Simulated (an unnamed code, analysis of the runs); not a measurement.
## A single-molecule junction: (CH2)4 chain with direct metal-carbon ends, between Au (111) faces with pyramids

Wanted: the relaxed junction, T(E), conductance and thermopower.

Program: the unnamed code. Level of theory: DFT PBE, plane waves, PAW; relaxation of a junction, electrodes held but for their tips, in the first sound run; inputs show where later runs differ. Results are calculated unless marked as measured.

## 1. Starting point

The cell holds 101 atoms: 89 Au, 4 C and 8 H. Cell: a = 8.825 Å, b = 8.825 Å, c = 35.754 Å, α = 90.0°, β = 90.0°, γ = 60.0°. Electrodes: Au (111) 3x3 face with a four-atom pyramid; the apex atoms were set 7.269 Å apart; the free molecule is CCCC. Regions: lower lead, 49 atoms (49 Au); bridge, 12 atoms (4 C and 8 H); upper lead, 40 atoms (40 Au). The structure is stacked along c, and the current runs across the ab planes.

## 2. Relaxation of the scattering region

The bridge and the electrodes' tips relax, while 81 atoms stay at the lead's spacing, so that the ends still repeat as a lead.

Input file input.yaml:

```yaml
crystal:
  lattice:
    - [8.8246926292, 0.0, 0.0]
    - [4.4123463146, 7.6424079975, 0.0]
    - [0.0, 0.0, 35.7539181944]
  atoms:
    - { symbol: Au, position: [0.5, 0.5, 0.0] }
    - { symbol: Au, position: [0.5, 0.833333333, 0.0] }
    - { symbol: Au, position: [0.5, 0.166666667, 0.0] }
    - { symbol: Au, position: [0.833333333, 0.5, 0.0] }
    - { symbol: Au, position: [0.833333333, 0.833333333, 0.0] }
    - { symbol: Au, position: [0.833333333, 0.166666667, 0.0] }
    - { symbol: Au, position: [0.166666667, 0.5, 0.0] }
    - { symbol: Au, position: [0.166666667, 0.833333333, 0.0] }
    - { symbol: Au, position: [0.166666667, 0.166666667, 0.0] }
    - { symbol: Au, position: [0.611111111, 0.611111111, 0.067175214] }
    - { symbol: Au, position: [0.611111111, 0.944444444, 0.067175214] }
    - { symbol: Au, position: [0.611111111, 0.277777778, 0.067175214] }
    - { symbol: Au, position: [0.944444444, 0.611111111, 0.067175214] }
    - { symbol: Au, position: [0.944444444, 0.944444444, 0.067175214] }
    - { symbol: Au, position: [0.944444444, 0.277777778, 0.067175214] }
    - { symbol: Au, position: [0.277777778, 0.611111111, 0.067175214] }
    - { symbol: Au, position: [0.277777778, 0.944444444, 0.067175214] }
    - { symbol: Au, position: [0.277777778, 0.277777778, 0.067175214] }
    - { symbol: Au, position: [0.722222222, 0.722222222, 0.134350429] }
    - { symbol: Au, position: [0.722222222, 0.055555556, 0.134350429] }
    - { symbol: Au, position: [0.722222222, 0.388888889, 0.134350429] }
    - { symbol: Au, position: [0.055555556, 0.722222222, 0.134350429] }
    - { symbol: Au, position: [0.055555556, 0.055555556, 0.134350429] }
    - { symbol: Au, position: [0.055555556, 0.388888889, 0.134350429] }
    - { symbol: Au, position: [0.388888889, 0.722222222, 0.134350429] }
    - { symbol: Au, position: [0.388888889, 0.055555556, 0.134350429] }
    - { symbol: Au, position: [0.388888889, 0.388888889, 0.134350429] }
    - { symbol: Au, position: [0.833333333, 0.833333333, 0.201525643] }
    - { symbol: Au, position: [0.833333333, 0.166666667, 0.201525643] }
    - { symbol: Au, position: [0.833333333, 0.5, 0.201525643] }
[... 65 atom lines left out ...]
    - { symbol: Au, position: [0.055555556, 0.722222222, 0.932824786] }
    - { symbol: Au, position: [0.055555556, 0.055555556, 0.932824786] }
    - { symbol: Au, position: [0.055555556, 0.388888889, 0.932824786] }
    - { symbol: Au, position: [0.388888889, 0.722222222, 0.932824786] }
    - { symbol: Au, position: [0.388888889, 0.055555556, 0.932824786] }
    - { symbol: Au, position: [0.388888889, 0.388888889, 0.932824786] }
kpoints:
  mp_grid: { grid: [2, 2, 1] }
scf:
  occupations: { method: fermi_dirac, width: 0.1 }
hamiltonian:
  xc: pbe
relax:
  constraints:
    - { sites: [0, 1, 2, 3, 4, 5, 6, 7, 8, 9, 10, 11, 12, 13, 14, 15, 16, 17, 18, 19, 20, 21, 22, 23, 24, 25, 26, 27, 28, 29, 30, 31, 32, 33, 34, 35, 36, 37, 38, 39, 40, 41, 42, 43, 44, 65, 66, 67, 68, 69, 70, 71, 72, 73, 74, 75, 76, 77, 78, 79, 80, 81, 82, 83, 84, 85, 86, 87, 88, 89, 90, 91, 92, 93, 94, 95, 96, 97, 98, 99, 100] }
  f_tol: 0.05
  max_steps: 35
```

Started as:

```bash
> dft run input.yaml --threads 16 --pin off --max-ram 61440MiB --backend cuda --events-out ev --progress --plain --runs-dir out
```

Numbers of over 12 decimals in the logs are rounded to 6 here.

The log of the run:

```text
Warning: the atoms were moved onto the symmetric positions of the space group found under crystal.symmetry.tolerance 1.0e-5 (fractional; no operation is sought that the atoms, as they stand in a round, miss by more than twice it, and no atom is moved by as much as it), and the run uses the moved positions. Before a round's move an operation carried an atom to 4.90e-6 Å from where it should land, the largest such dist [...]
[...]
SCF 1 converged in 6 iterations: F = -1171409.412364 eV  dr2 = 4.00e-5
[...]
SCF 2 converged in 6 iterations: F = -1171409.988253 eV  dr2 = 2.00e-5
[...]
SCF 3 converged in 6 iterations: F = -1171410.038633 eV  dr2 = 1.61e-6
[...]
SCF 4 converged in 4 iterations: F = -1171410.042308 eV  dr2 = 4.36e-6
[...]
SCF 5 converged in 4 iterations: F = -1171410.043017 eV  dr2 = 3.00e-6
[...]
SCF 6 converged in 5 iterations: F = -1171410.043483 eV  dr2 = 6.80e-8
[...]
SCF converged after 5 iterations
[...]
- { symbol: Au, position: [0.277778, 0.277777778, 0.268700858] }
    - { symbol: Au, position: [0.277778, 0.611111, 0.268700858] }
    - { symbol: Au, position: [0.611111, 0.944444, 0.268700858] }
    - { symbol: Au, position: [0.611111111, 0.277777778, 0.268700858] }
    - { symbol: Au, position: [0.611111, 0.611111, 0.268700858] }
    - { symbol: Au, position: [0.388856, 0.387790, 0.330633] }
    - { symbol: Au, position: [0.715915, 0.393050, 0.331750] }
    - { symbol: Au, position: [0.392287, 0.719618, 0.331157] }
    - { symbol: Au, position: [0.487632, 0.500003, 0.393362] }
    - { symbol: C, position: [0.417114, 0.496806, 0.449547] }
    - { symbol: C, position: [0.535730, 0.501071, 0.479999] }
    - { symbol: C, position: [0.464270, 0.498929, 0.520001] }
    - { symbol: C, position: [0.582886, 0.503194, 0.550453] }
    - { symbol: H, position: [0.407469, 0.377363, 0.451100] }
    - { symbol: H, position: [0.284258, 0.610975, 0.451086] }
    - { symbol: H, position: [0.668701, 0.387937, 0.477526] }
    - { symbol: H, position: [0.547581, 0.618950, 0.477471] }
    - { symbol: H, position: [0.452419, 0.381050, 0.522529] }
    - { symbol: H, position: [0.331299, 0.612063, 0.522474] }
    - { symbol: H, position: [0.715742, 0.389025, 0.548914] }
    - { symbol: H, position: [0.592531, 0.622637, 0.548900] }
    - { symbol: Au, position: [0.512368, 0.499997, 0.606638] }
    - { symbol: Au, position: [0.611144, 0.612210, 0.669367] }
    - { symbol: Au, position: [0.284085, 0.606950, 0.668250] }
    - { symbol: Au, position: [0.607713, 0.280382, 0.668843] }
    - { symbol: Au, position: [0.388889, 0.388889, 0.731299142] }
    - { symbol: Au, position: [0.388888889, 0.722222222, 0.731299142] }
    - { symbol: Au, position: [0.388888889, 0.055556, 0.731299142] }
    - { symbol: Au, position: [0.722222, 0.388889, 0.731299142] }
    - { symbol: Au, position: [0.722222, 0.722222222, 0.731299142] }
    - { symbol: Au, position: [0.722222, 0.055556, 0.731299142] }
    - { symbol: Au, position: [0.055556, 0.388889, 0.731299142] }
    - { symbol: Au, position: [0.055556, 0.722222222, 0.731299142] }
    - { symbol: Au, position: [0.055556, 0.055556, 0.731299142] }
    - { symbol: Au, position: [0.5, 0.500000, 0.798474357] }
    - { symbol: Au, position: [0.500000, 0.833333, 0.798474357] }
    - { symbol: Au, position: [0.5, 0.166667, 0.798474357] }
    - { symbol: Au, position: [0.833333, 0.500000, 0.798474357] }
    - { symbol: Au, position: [0.833333, 0.833333, 0.798474357] }
    - { symbol: Au, position: [0.833333, 0.166667, 0.798474357] }
    - { symbol: Au, position: [0.166667, 0.500000, 0.798474357] }
    - { symbol: Au, position: [0.166667, 0.833333, 0.798474357] }
    - { symbol: Au, position: [0.166667, 0.166667, 0.798474357] }
    - { symbol: Au, position: [0.611111, 0.611111, 0.865649571] }
    - { symbol: Au, position: [0.611111, 0.944444, 0.865649571] }
    - { symbol: Au, position: [0.611111111, 0.277777778, 0.865649571] }
    - { symbol: Au, position: [0.944444, 0.611111, 0.865649571] }
    - { symbol: Au, position: [0.944444, 0.944444, 0.865649571] }
    - { symbol: Au, position: [0.944444, 0.277777778, 0.865649571] }
    - { symbol: Au, position: [0.277778, 0.611111, 0.865649571] }
    - { symbol: Au, position: [0.277778, 0.944444, 0.865649571] }
    - { symbol: Au, position: [0.277778, 0.277777778, 0.865649571] }
    - { symbol: Au, position: [0.722222, 0.722222222, 0.932825] }
    - { symbol: Au, position: [0.722222, 0.055556, 0.932825] }
    - { symbol: Au, position: [0.722222, 0.388889, 0.932825] }
    - { symbol: Au, position: [0.055556, 0.722222222, 0.932825] }
    - { symbol: Au, position: [0.055556, 0.055556, 0.932825] }
    - { symbol: Au, position: [0.055556, 0.388889, 0.932825] }
    - { symbol: Au, position: [0.388888889, 0.722222222, 0.932825] }
    - { symbol: Au, position: [0.388888889, 0.055556, 0.932825] }
    - { symbol: Au, position: [0.388889, 0.388889, 0.932825] }
```

Run time: 12 s. Hardware: 1 × NVIDIA GB200 with 16 threads of Arm Neoverse V2, shared host; peak memory 2 GiB.

Step by step:

```
step  energy less that of the first step (eV)  largest force component (eV/Å)
   1                                   0.0000                          0.9508
   2                                  -0.5759                          0.4078
   3                                  -0.6263                          0.3021
   4                                  -0.6299                          0.1524
   5                                  -0.6307                          0.0527
   6                                  -0.6311                          0.0062
```

The atoms that moved most (Å):

| atom | dx | dy | dz | length |
| --- | --- | --- | --- | --- |
| Au62 | 0.109 | 0.000 | 0.178 | 0.209 |
| Au49 | -0.109 | 0.000 | -0.178 | 0.209 |
| Au46 | -0.005 | -0.008 | -0.187 | 0.188 |
| Au63 | 0.005 | 0.008 | 0.187 | 0.188 |
| Au65 | -0.018 | 0.020 | 0.169 | 0.171 |
| Au48 | 0.018 | -0.020 | -0.169 | 0.171 |
| Au47 | -0.037 | 0.032 | -0.148 | 0.155 |
| Au64 | 0.037 | -0.032 | 0.148 | 0.155 |

This step gave:

| Quantity | Value |
| --- | --- |
| energy at zero smearing | -1171409.3311 eV |

The largest force component on a free atom ends at 0.006 eV/Å, under the limit of 0.05. The apex atoms end 7.63 Å apart, and their nearest bridge atoms lie at 2.11 Å (Au–C) and 2.11 Å (Au–C).

## 3. The open system

This step: DFT PBE, plane waves, PAW; transmission of a junction between electrodes (unnamed code).

The cell is now read as a scatterer between two semi-infinite leads, named by two sites one period apart. The scattering states in its self-consistent potential are matched to the leads' states at each energy. A mesh across the current samples the surface zone of the faces.

input.yaml, as its differences from that of step 2:

```diff
@@ -44,3 +44,3 @@
 kpoints:
-  mp_grid: { grid: [2, 2, 1] }
+  mp_grid: { grid: [4, 4, 1] }
 scf:
@@ -49,6 +49,12 @@
   xc: pbe
-relax:
-  constraints:
-    - { sites: [0, 1, 2, 3, 4, 5, 6, 7, 8, 9, 10, 11, 12, 13, 14, 15, 16, 17, 18, 19, 20, 21, 22, 23, 24, 25, 26, 27, 28, 29, 30, 31, 32, 33, 34, 35, 36, 37, 38, 39, 40, 41, 42, 43, 44, 65, 66, 67, 68, 69, 70, 71, 72, 73, 74, 75, 76, 77, 78, 79, 80, 81, 82, 83, 84, 85, 86, 87, 88, 89, 90, 91, 92, 93, 94, 95, 96, 97, 98, 99, 100] }
-  f_tol: 0.05
-  max_steps: 35
+output:
+  transmission:
+    leads: [[92, 4]]
+    e_range: [-1.54, 1.54]
+    de: 0.035
+    kmesh: [6, 6]
+  dos: { projected: true, e_range: [-5, 4] }
+  write_potential: true
+  write_density: true
+  volumetric_format: npy
+  elf: true
```

Atom lines that are left out differ too.

The log of the run:

```text
[...]
Crystal: 101 atoms, lattice volume = 2411.312 Å³
Basis set: ecut = 420 eV, 47141 PW (Γ)
Bands: 1029, of which v1, the nominal top of the filled ones, is band 858 counted from 1 (857 counted from 0)
Symmetry: 2 space group operations
[...]
k-points: 10 of 16
[...]
SCF iter   1: F=—  HF=-1171413.026265 eV  |F-HF|=—  |Δ(HF+E_count)|=         —  Δρ=3.80e-3  dr2=2.03e1  ethr=1.77e-3  ⟨swp⟩=5.6  Hψ=37443  notcnv=0  defer=908
[...]
SCF iter   9: F=-1171412.674808 eV  HF=-1171412.674808 eV  |F-HF|=1.02e-8  |Δ(HF+E_count)|=   2.86e-8  Δρ=6.66e-7  dr2=2.14e-8  ethr=5.83e-12  ⟨swp⟩=15.0  Hψ=50139  notcnv=0
SCF 1 converged in 9 iterations: F = -1171412.674808 eV  dr2 = 2.14e-8
[...]
transmission: 120 of 1160 steps passed
transmission: 239 of 1160 steps passed
[...]
transmission: 1160 of 1160 steps passed
[...]
SCF converged after 9 iterations
[...]
--- Transmission ---
  basis      : 595 plane waves across, 58 finite elements along
  points     : 20, standing for a mesh of 6 x 6
  on the GPU : 20 of these points
  filling    : by the input's occupations and mesh, since the crystals that have channels conduct as metals do. If one of these is a semiconductor, that mesh has misplaced its level
  energies   : 89 from -1.540000 to 1.540000 eV about the Fermi level, 0.035000 eV apart; the leads are filled to 0.000000 eV, and channels, transmission and decay are at 0.000000 eV
  crystal 0  : Au9, at the sites [92, 4], period 2.4018 Å, over 21.62 Å; its Hamiltonian steps by up to 12.3 meV
    offset         : up to 0.0000 Å between an atom of the period and one for which it stands
    filled         : 1.3 meV over the level at which it is neutral
    channels       : 7.194444e0 a spin
    conductance    : 8.3026e14 S/m² at 300 K; may be off by some 0.0 % by where its bands' edges are placed, 12.4 % from the k-mesh, 0.0 % from the distance to neutral
  junction   : crystal 0 to crystal 0, 0.50 to 33.86 Å
    transmission   : 1.390820e-1 a spin
    conductance    : 1.6332e13 S/m² at 300 K (1.8976e13 on every other point, 1.6182e13 on every other energy)
    error estimate : 0.9 % from the energy spacing and 2.5 % from band edges of the leads and from resonances (wavevectors taken as independent; lower de), 27.8 % from the k-mesh, 119.0 % from the steps of its leads' Hamiltonians or their offsets (lay more layers), 0.1 % from the distance to neutral
    resistance     : 6.0025e-2 Ω µm² beyond half of each lead's own
```

Wall time 8.9 min (1 × NVIDIA GB200 with 16 threads); peak memory 40 GiB.

This step gave:

- energy at zero smearing: -1171412.1605 eV
- transmission at the energy nearest the Fermi level, one spin: 0.1391
- step of the lead's Hamiltonian: 12.3 meV
- conductance of the junction: 0.1422 G₀
- conductance of the bulk lead, a 3×3 cell, mean over the mesh: 7.227 G₀
- channels of the bulk lead, one spin, mean over the mesh: 7.194

Table of transmission, one spin by energy, zero at the Fermi level:

energy (eV), transmission, one spin and a bar from the least value:
```
    -1.54      0.383 ########################
    -1.47      0.381 ########################
    -1.36      0.401 #########################
    -1.29      0.417 ##########################
    -1.19      0.444 ############################
    -1.12      0.457 #############################
    -1.05      0.466 ##############################
    -1.01      0.468 ##############################
    -0.94      0.463 ##############################
    -0.88      0.442 ############################
    -0.81      0.415 ##########################
    -0.70      0.374 #######################
    -0.63      0.348 #####################
    -0.53      0.309 ##################
    -0.46      0.281 ################
    -0.39      0.253 ##############
    -0.28      0.211 ###########
    -0.21      0.181 #########
    -0.14      0.162 #######
    -0.04      0.145 ######
     0.00      0.139 ######
     0.04      0.139 #####
     0.14      0.142 ######
     0.21      0.149 ######
     0.28      0.159 #######
     0.39      0.164 #######
     0.46      0.170 ########
     0.53      0.177 ########
     0.63      0.167 ########
     0.70      0.164 #######
     0.81      0.149 ######
     0.88      0.136 #####
     0.94      0.121 ####
     1.05      0.100 ###
     1.12      0.089 ##
     1.19      0.079 #
     1.29      0.074 #
     1.36      0.085 #
     1.47      0.075 #
     1.54      0.065
```

Open channels of the lead, one spin against energy, zero at the Fermi level:

```csv
energy (eV),"open channels of the lead, one spin"
-1.54,4.69
-1.44,4.86
-1.33,5.19
-1.23,5.53
-1.12,5.53
-1.01,6.03
-0.91,6.03
-0.81,6.03
-0.70,6.08
-0.59,6.08
-0.49,6.42
-0.39,6.75
-0.28,7.42
-0.17,7.25
-0.07,7.25
0.00,7.19
0.07,7.19
0.17,7.25
0.28,7.25
0.39,7.25
0.49,7.25
0.59,7.75
0.70,7.81
0.81,7.92
0.91,7.92
1.01,7.92
1.12,7.92
1.23,7.83
1.33,7.5
1.44,7.83
1.54,7.83
```

Transmission over wavevector across the current, first component and second component. At 0.0000 eV from the Fermi level, one spin.

Ten even steps from '_' (0.026) to '@' (0.181):
```
@@@@%%%%**%%
%%%%**..__##
%%%%..@@..%%
%%##__..**%%
@@%%**%%%%@@
@@@@@@%%@@@@
```
Columns: wavevector across the current, first component (fraction of b1) from -0.5 to 0.333; rows upwards: second component (fraction of b2) from -0.5 to 0.333.

The planar mean of the electrostatic potential energy, less the Fermi level oscillates, so the rows of the table below give means over windows of 1 Å about each position, cut where the curve ends. Its first 14 maxima inside the range that stand out by 2 % of the span (Å: eV): 1.3: 0.490, 3.6: 0.888, 6.1: 0.692, 8.3: 0.856, 11.0: 1.74, 13.3: 3.78, 15.2: 4.40, 16.5: 3.37, 17.9: 4.06, 19.1: 3.35, 20.4: 4.36, 22.6: 3.89, 24.9: 2.06, 27.3: 0.821. Its first 14 minima: 2.5: -15.9, 4.9: -15.9, 7.2: -16.2, 9.7: -16.0, 11.9: -1.86, 14.0: 2.63, 16.2: 2.67, 17.1: 2.52, 18.8: 2.62, 19.7: 2.57, 21.8: 2.63, 24.0: -1.87, 26.2: -16.0, 28.5: -16.1.

Table of planar mean of the electrostatic potential energy, less the Fermi level by z; means over each step:

```csv
z (Å),"planar mean of the electrostatic potential energy, less the Fermi level (eV)"
0,-13.7
1,-2.77
2,-10.8
3,-7.91
4,-4.85
5,-13.2
6,-1.66
7,-13.0
8,-4.96
9,-7.69
10,-10.6
11,0.496
12,-0.918
13,3.10
14,2.87
15,3.95
16,3.18
17,2.99
18,3.60
19,2.95
20,3.48
21,3.62
22,3.02
23,2.31
24,-1.09
25,-0.446
26,-13.1
27,-3.99
28,-8.70
29,-10.2
30,-3.12
31,-13.7
32,-2.45
33,-11.4
34,-7.18
35,-5.62
```

By hand: the program gives 1.6332 × 10^13 S/m² over the cell's cross-section of 67.44 Å² = 6.744 × 10^-19 m², so one cell conducts 1.101 × 10^-5 S. Divided by G0 = 2e²/h = 7.748 × 10^-5 S this is 0.142 G0, a resistance of 90.8 kΩ.

The conductance is 0.142 G₀. The value hangs on where a semilocal functional puts the molecule's levels, which is known only roughly. The lead's Hamiltonian steps by 12.3 meV, which the program lets pass, though it counts in the error estimate. The largest term of the program's error estimate is 119 %, from the steps of its leads' Hamiltonians or their offsets.

## 4. Landauer integrals

This step: Landauer integrals over the computed T(E), interpolated linearly between its energies (analysis of the runs above).

Conductance and thermopower are moments of T(E) over the thermal window; sliding the window along E stands for a gate that leaves T(E) rigid.

Numbers from this step:

```yaml
conductance_at_300_k_interpolated_from_t_e: 0.1413 G₀
thermopower_at_300_k: 4.691 μV/K
lorenz_number_over_l0: 1.026
```

T(E) held rigid; rough near sharp steps of T(E). Conductance at 300 K against shift of the leads' level:

shift of the leads' level (eV), conductance at 300 K (G₀) and a bar from the least value:
```
   -1.200      0.440 ############################
   -1.100      0.459 ##############################
   -0.950      0.460 ##############################
   -0.850      0.432 ############################
   -0.750      0.395 #########################
   -0.650      0.356 ######################
   -0.500      0.299 #################
   -0.400      0.259 ##############
   -0.300      0.219 ###########
   -0.150      0.166 #######
   -0.050      0.147 #####
    0.050      0.138 #####
    0.150      0.143 #####
    0.300      0.159 ######
    0.400      0.165 #######
    0.500      0.173 #######
    0.650      0.166 #######
    0.750      0.157 ######
    0.850      0.141 #####
    0.950      0.120 ###
    1.100      0.093 #
    1.200      0.079
```

T(E) held rigid; rough near sharp steps of T(E). Thermopower at 300 K against shift of the leads' level:

| shift of the leads' level (eV) | thermopower at 300 K (μV/K) |
| --- | --- |
| -1.200 | -3.80 |
| -1.100 | -2.22 |
| -0.950 | 2.74 |
| -0.850 | 5.88 |
| -0.750 | 7.18 |
| -0.650 | 7.73 |
| -0.500 | 9.68 |
| -0.400 | 11.3 |
| -0.300 | 13.5 |
| -0.150 | 11.3 |
| -0.050 | 6.70 |
| 0.050 | 1.35 |
| 0.150 | -4.62 |
| 0.300 | -4.15 |
| 0.400 | -2.81 |
| 0.500 | -1.99 |
| 0.650 | 3.74 |
| 0.750 | 5.91 |
| 0.850 | 9.91 |
| 0.950 | 12.3 |
| 1.100 | 12.3 |
| 1.200 | 9.17 |

The two levels move by half the bias each and T(E) is held rigid. The current from the zero-bias T(E) by bias:

```csv
bias (V),current from the zero-bias T(E) (μA)
0.000,0
0.100,1.10
0.200,2.22
0.300,3.38
0.400,4.62
0.500,5.93
0.600,7.35
0.700,8.86
0.800,10.5
0.900,12.2
1.000,13.9
1.100,15.8
1.200,17.8
1.300,19.8
1.400,21.8
1.500,23.9
1.600,26.1
1.700,28.3
1.800,30.5
1.900,32.7
2.000,35.0
```

By hand, Mott's formula: S = −(π²k²T/3e) d ln T/dE, and π²k²T/3e = 7.33 μV/K × eV at 300 K. The computed T is 0.149 at -0.070 eV and 0.133 at +0.070 eV, so d ln T/dE ≈ -0.830 per eV and S ≈ 6.08 μV/K, against 4.69 from the integrals. The two differ since ln T is not straight over the thermal window.

The thermopower is 4.69 μV/K. The Lorenz ratio is 1.03, where the Wiedemann-Franz law gives 1. These values rest on a semilocal level alignment and on the mesh across the current. Moving the level by up to 0.1 eV either way gives -2.9 to 8.7 μV/K.

(Part 1 of 2 ends here.)

[Logs are printed without paths, hosts, clocks, repeated set-up lines and the standing remarks that a program may print on its own settings, such as how far it seeks lower states.]

[Hosts, paths, dates, database ids (printed as entryN), source tags and the programs' standing remarks are cut or masked in the printed files.]
